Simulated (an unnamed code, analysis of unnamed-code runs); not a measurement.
# ThSiO4 (I4_1/amd): does an added electron stay on Th?

Question: does an added electron stay on the Th atom where it is started in ThSiO4 (I4_1/amd), and if so, how high is the barrier for a hop to another Th site nearby? Model: a cell of 96 host atoms.

Calculated with the unnamed code; plane-wave PAW DFT, PBEsol+U; relaxation of all atoms of a supercell at fixed charge in a uniform background; PAW set soft_1.

### Step 1. Set-up

The cell holds 96 atoms: 16 Th, 16 Si and 64 O. Cell: a = 11.891 Å, b = 11.891 Å, c = 11.891 Å, α = 106.3°, β = 106.3°, γ = 116.0°. It derives from ThSiO4 (space group I4_1/amd). Nearest the centre at fractional (0.688, 0.562, 0.375): O56 at 1.41 Å, O82 at 1.41 Å, Th85 at 1.95 Å, Th50 at 1.95 Å, O57 at 2.92 Å, O79 at 2.92 Å, O60 at 2.92 Å, O90 at 2.92 Å.

Hubbard terms: Th f 5.0 eV. They were chosen, not fitted, to curb self-interaction in the shells named, the trial site's among them. The two sites are Th85 and Th50. The cell's shortest repeat is 11.9 Å.

### Step 2. The cell without the carrier

The neutral cell is relaxed first, from small random displacements, so that bond lengths and moments with the carrier can be set beside those of a relaxed cell without it.

neutral.relax/input.yaml

```yaml
crystal:
  lattice:
    - [-7.13032944, 7.13032944, 6.30200756]
    - [7.13032944, -7.13032944, 6.30200756]
    - [7.13032944, 7.13032944, -6.30200756]
  atoms:
    - { symbol: Th, position: [0.25, 0.25, 0.0] }
    - { symbol: Th, position: [0.125, 0.375, 0.25] }
[... 1 atom line left out ...]
    - { symbol: Si, position: [0.375, 0.125, 0.25] }
[... 1 atom line left out ...]
    - { symbol: O, position: [0.36985, 0.208469, 0.161381] }
[... 1 atom line left out ...]
    - { symbol: O, position: [0.083469, 0.49485, 0.411381] }
    - { symbol: O, position: [0.327913, 0.416531, 0.411381] }
    - { symbol: O, position: [0.291531, 0.13015, 0.338619] }
    - { symbol: O, position: [0.291531, 0.452913, 0.161381] }
[... 3 atom lines left out ...]
    - { symbol: Si, position: [0.0, 0.0, 0.5] }
[... 5 atom lines left out ...]
    - { symbol: O, position: [0.327913, 0.416531, 0.911381] }
[... 2 atom lines left out ...]
    - { symbol: O, position: [0.00515, 0.416531, 0.588619] }
[... 3 atom lines left out ...]
    - { symbol: Si, position: [0.375, 0.625, 0.25] }
[... 1 atom line left out ...]
    - { symbol: O, position: [0.36985, 0.708469, 0.161381] }
    - { symbol: O, position: [0.047087, 0.708469, 0.338619] }
    - { symbol: O, position: [0.083469, 0.99485, 0.411381] }
[... 1 atom line left out ...]
    - { symbol: O, position: [0.291531, 0.63015, 0.338619] }
[... 3 atom lines left out ...]
    - { symbol: Th, position: [0.125, 0.875, 0.75] }
    - { symbol: Si, position: [0.0, 0.5, 0.5] }
[... 1 atom line left out ...]
    - { symbol: O, position: [0.083469, 0.672087, 0.588619] }
[... 6 atom lines left out ...]
    - { symbol: O, position: [0.00515, 0.916531, 0.588619] }
[... 1 atom line left out ...]
    - { symbol: Th, position: [0.625, 0.375, 0.25] }
[... 2 atom lines left out ...]
    - { symbol: O, position: [0.583469, 0.172087, 0.088619] }
[... 1 atom line left out ...]
    - { symbol: O, position: [0.547087, 0.208469, 0.338619] }
    - { symbol: O, position: [0.583469, 0.49485, 0.411381] }
    - { symbol: O, position: [0.827913, 0.416531, 0.411381] }
[... 1 atom line left out ...]
    - { symbol: O, position: [0.791531, 0.452913, 0.161381] }
    - { symbol: O, position: [0.50515, 0.416531, 0.088619] }
    - { symbol: Th, position: [0.75, 0.25, 0.5] }
[... 6 atom lines left out ...]
    - { symbol: O, position: [0.583469, 0.49485, 0.911381] }
[... 2 atom lines left out ...]
    - { symbol: O, position: [0.791531, 0.452913, 0.661381] }
    - { symbol: O, position: [0.50515, 0.416531, 0.588619] }
[... 1 atom line left out ...]
    - { symbol: Th, position: [0.625, 0.875, 0.25] }
    - { symbol: Si, position: [0.5, 0.5, 0.0] }
    - { symbol: Si, position: [0.875, 0.625, 0.25] }
    - { symbol: O, position: [0.583469, 0.672087, 0.088619] }
    - { symbol: O, position: [0.86985, 0.708469, 0.161381] }
    - { symbol: O, position: [0.547087, 0.708469, 0.338619] }
[... 1 atom line left out ...]
    - { symbol: O, position: [0.827913, 0.916531, 0.411381] }
    - { symbol: O, position: [0.791531, 0.63015, 0.338619] }
[... 2 atom lines left out ...]
    - { symbol: Th, position: [0.75, 0.75, 0.5] }
[... 1 atom line left out ...]
    - { symbol: Si, position: [0.5, 0.5, 0.5] }
    - { symbol: Si, position: [0.875, 0.625, 0.75] }
    - { symbol: O, position: [0.583469, 0.672087, 0.588619] }
    - { symbol: O, position: [0.86985, 0.708469, 0.661381] }
[... 3 atom lines left out ...]
    - { symbol: O, position: [0.791531, 0.63015, 0.838619] }
    - { symbol: O, position: [0.791531, 0.952913, 0.661381] }
    - { symbol: O, position: [0.50515, 0.916531, 0.588619] }
basis:
  ecutwfc: 420
  xc_grid: 2
hamiltonian:
  xc: pbesol
  hubbard:
    sites: [{ species: Th, l: f, u_eff: 5.0 }]
    projectors: ortho-atomic
  pseudopotentials: { kind: paw, paw: { folder: soft_1 }, xc_functional: pbe }
kpoints:
  mp_grid: { grid: [1, 1, 1] }
scf:
  occupations: { method: fermi_dirac, width: 0.01 }
  max_iter: 120
  lower_state_search: "off"
output:
  forces: true
relax:
  f_tol: 0.02
  max_steps: 70
  random_displacement: { amplitude: 0.04, seed: 8793 }
checkpoint:
  write: "../neutral.relax.run"
  compress: false
  write_wavefunctions: true
  write_every: 100000
```

On the command line:

```sh
> dft run input.yaml --threads 8 --pin off --max-ram 18841MiB --backend cpu --events-out ev --progress --plain --runs-dir out
```

Numbers of over 12 decimals in the logs are rounded to 6 here.

The program printed:

```text
[... repeated set-up lines and file paths are left out, and long positions are rounded to six places ...]
Engine: dft, aarch64-unknown-linux-gnu
Pseudopotentials: kind: paw
Pseudopotential: Th, paw, valence charge 12, recommended cutoff 420 eV (normal), soft_1/Th.paw
Pseudopotential: Si, paw, valence charge 4, recommended cutoff 420 eV (normal), soft_1/Si.paw
Pseudopotential: O, paw, valence charge 6, recommended cutoff 420 eV (normal), soft_1/O.paw
Functional definition: PBEsol
  exchange = pbesol_x
  correlation = pbesol_c
Crystal: 96 atoms, lattice volume = 1281.617 Å³
Basis set: ecut = 420 eV, 25017 PW (Γ), exchange–correlation on 160×160×160 points (8 copies of the dense FFT grid, shifted against one another)
Bands: 416, of which v1, the nominal top of the filled ones, is band 320 counted from 1 (319 counted from 0)
Symmetry: 1 space group operations
k-points: 1
Non-local potential: Th, projectors of the file, l = 0: 3, l = 1: 2, l = 2: 2, l = 3: 3
Non-local potential: Si, projectors of the file, l = 0: 2, l = 1: 2, l = 2: 1
Non-local potential: O, projectors of the file, l = 0: 2, l = 1: 2, l = 2: 1
PAW form: soft (Blöchl's): semilocal exchange-correlation on the pseudo side does not see the compensation charge
PAW frozen core: Th, regenerated for the run's functional, and the local potential with it (the file was generated under x = pbe(κ = 0.804, μ = 0.219515), c = pbe(β = 0.066725))
PAW frozen core: Si, regenerated for the run's functional, and the local potential with it (the file was generated under x = pbe(κ = 0.804, μ = 0.219515), c = pbe(β = 0.066725))
[...]
[... 15 atoms left out ...]
  atom  76  Si    -0.00009387     0.00015097    -0.00068888
  [... 2 atoms left out ...]
  atom  79  O     -0.00008020    -0.00042368     0.00068688
  [... 2 atoms left out ...]
  atom  82  O      0.00008232     0.00065458     0.00017833
  [... 2 atoms left out ...]
  atom  85  Th     0.00045337     0.00076852     0.00036809
  [... 1 atom left out ...]
  atom  87  Si     0.00034845     0.00029580    -0.00052577
  [... 2 atoms left out ...]
  atom  90  O      0.00090621     0.00066648    -0.00019067
[...]
max |Σ_I F_I| component: 1.76e-5 eV/Å
--- Band table (eV) ---
  k-point 0: bands = ["-29.5477", "-29.5287", "-29.5287", "-29.5286", [... 408 left out ...] "15.1603", "15.1604", "15.1697", "15.1697"]
Occupation matrices written to <dir>
--- Relaxed structure (5 steps of the walk, 5 accepted, 0 SCFs on fresh bases) ---
  F+E_penalty+E_count = -254964.94429832 eV   max|allowed force component| = 1.388e-3 eV/Å
  atoms:
    - { symbol: Th, position: [0.250171, 0.250168, 8.799445855098815e-5] }
    - { symbol: Th, position: [0.125118, 0.375157, 0.250034] }
[...]
- { symbol: Th, position: [0.625180, 0.375135, 0.250060] }
[...]
- { symbol: O, position: [0.582898, 0.494411, 0.411525] }
    - { symbol: O, position: [0.828922, 0.417429, 0.411622] }
[...]
- { symbol: O, position: [0.505899, 0.417376, 0.088562] }
[...]
- { symbol: Si, position: [0.875167, 0.625148, 0.250050] }
[...]
- { symbol: O, position: [0.546356, 0.707917, 0.338537] }
    [... 2 atoms left out ...]
    - { symbol: O, position: [0.792363, 0.630873, 0.338493] }
    [... 2 atoms left out ...]
    - { symbol: Th, position: [0.750110, 0.750131, 0.500001] }
    [... 1 atom left out ...]
    - { symbol: Si, position: [0.500129, 0.500125, 0.500005] }
    [... 2 atoms left out ...]
    - { symbol: O, position: [0.869391, 0.707887, 0.661507] }
    [... 6 atoms left out ...]
[key lines of the parts left out:]
SCF converged after 7 iterations
Free energy (F): -254964.944298 eV
Fermi energy:    10.432907 eV
```

It took 40 s on 8 threads of Arm Neoverse V2, shared host; peak memory 2 GiB.

The largest displacement from an ideal site is 0.009 Å.

(Continued in part 2 of 2.)

[Logs are printed without paths, hosts, clocks, repeated set-up lines and the standing remarks that a program may print on its own settings, such as how far it seeks lower states.]

[Hosts, paths, dates, database ids (printed as entryN), source tags and the programs' standing remarks are cut or masked in the printed files.]
